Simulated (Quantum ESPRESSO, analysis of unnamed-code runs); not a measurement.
Entries from a set of simulations; values are calculated unless marked as measured. Some values are withheld and marked by numbers in brackets.

**CaO (Fm-3m):B_Ca (+1), modes by finite differences (Quantum ESPRESSO)**

The cell holds 64 atoms: 31 Ca, 32 O and 1 B. Cell: a = 9.661 Å, b = 9.661 Å, c = 9.661 Å, α = 90.0°, β = 90.0°, γ = 90.0°. It derives from CaO. Nearest the centre at fractional (0.500, 0.500, 0.500): B57 at 1.11 Å, O62 at 1.87 Å, O31 at 1.87 Å, O61 at 1.87 Å, O63 at 2.66 Å, O46 at 2.66 Å, O53 at 2.66 Å, Ca44 at 3.32 Å. The cell carries charge +1.

| Quantity | Value |
| --- | --- |
| method | Quantum ESPRESSO plane-wave DFT, PBE, GBRV 1.5 PBE potentials; relaxation of all atoms of a defect supercell at fixed charge in a uniform background (and 2 further levels or steps) |
| program | Quantum ESPRESSO 7.5 and analysis of the unnamed code runs 0.2.0 |
| settings of one run | cutoff 612.256 eV, 260 bands, valence Ca: 10.0, B: 3.0, O: 6.0 e, potential kinds Ca: us, B: us, O: us |
| cost | 43 runs, 2.2 h in all on 4 MPI ranks of Arm Neoverse N1, shared host (the runs of this entry) |
| notes | The cell carries charge +1 in a uniform background. Limits: harmonic modes at zero temperature, one cell at the zone centre, and PBE’s own bond lengths, which move frequencies by a few per cent; hydrogen in a bridge or a short hydrogen bond is strongly anharmonic, and modes on the outer displaced atoms depend on the cut. |
| atoms displaced | 7 |
| highest modes | [2] |
| highest mode lies on | [1] |

Fill in the bracketed values.

[1] highest mode lies on (Ca31BO32 (B_Ca)): B57, share 0.77. The highest mode lies at 1107 cm⁻¹, with a share of 0.77 on B57.
[2] highest modes (Ca31BO32 (B_Ca)): 1107, 1105, 825, 731 cm⁻¹. The highest mode lies at 1107 cm⁻¹, with a share of 0.77 on B57.

[Hosts, paths, dates, database ids (printed as entryN), source tags and the programs' standing remarks are cut or masked in the printed files.]
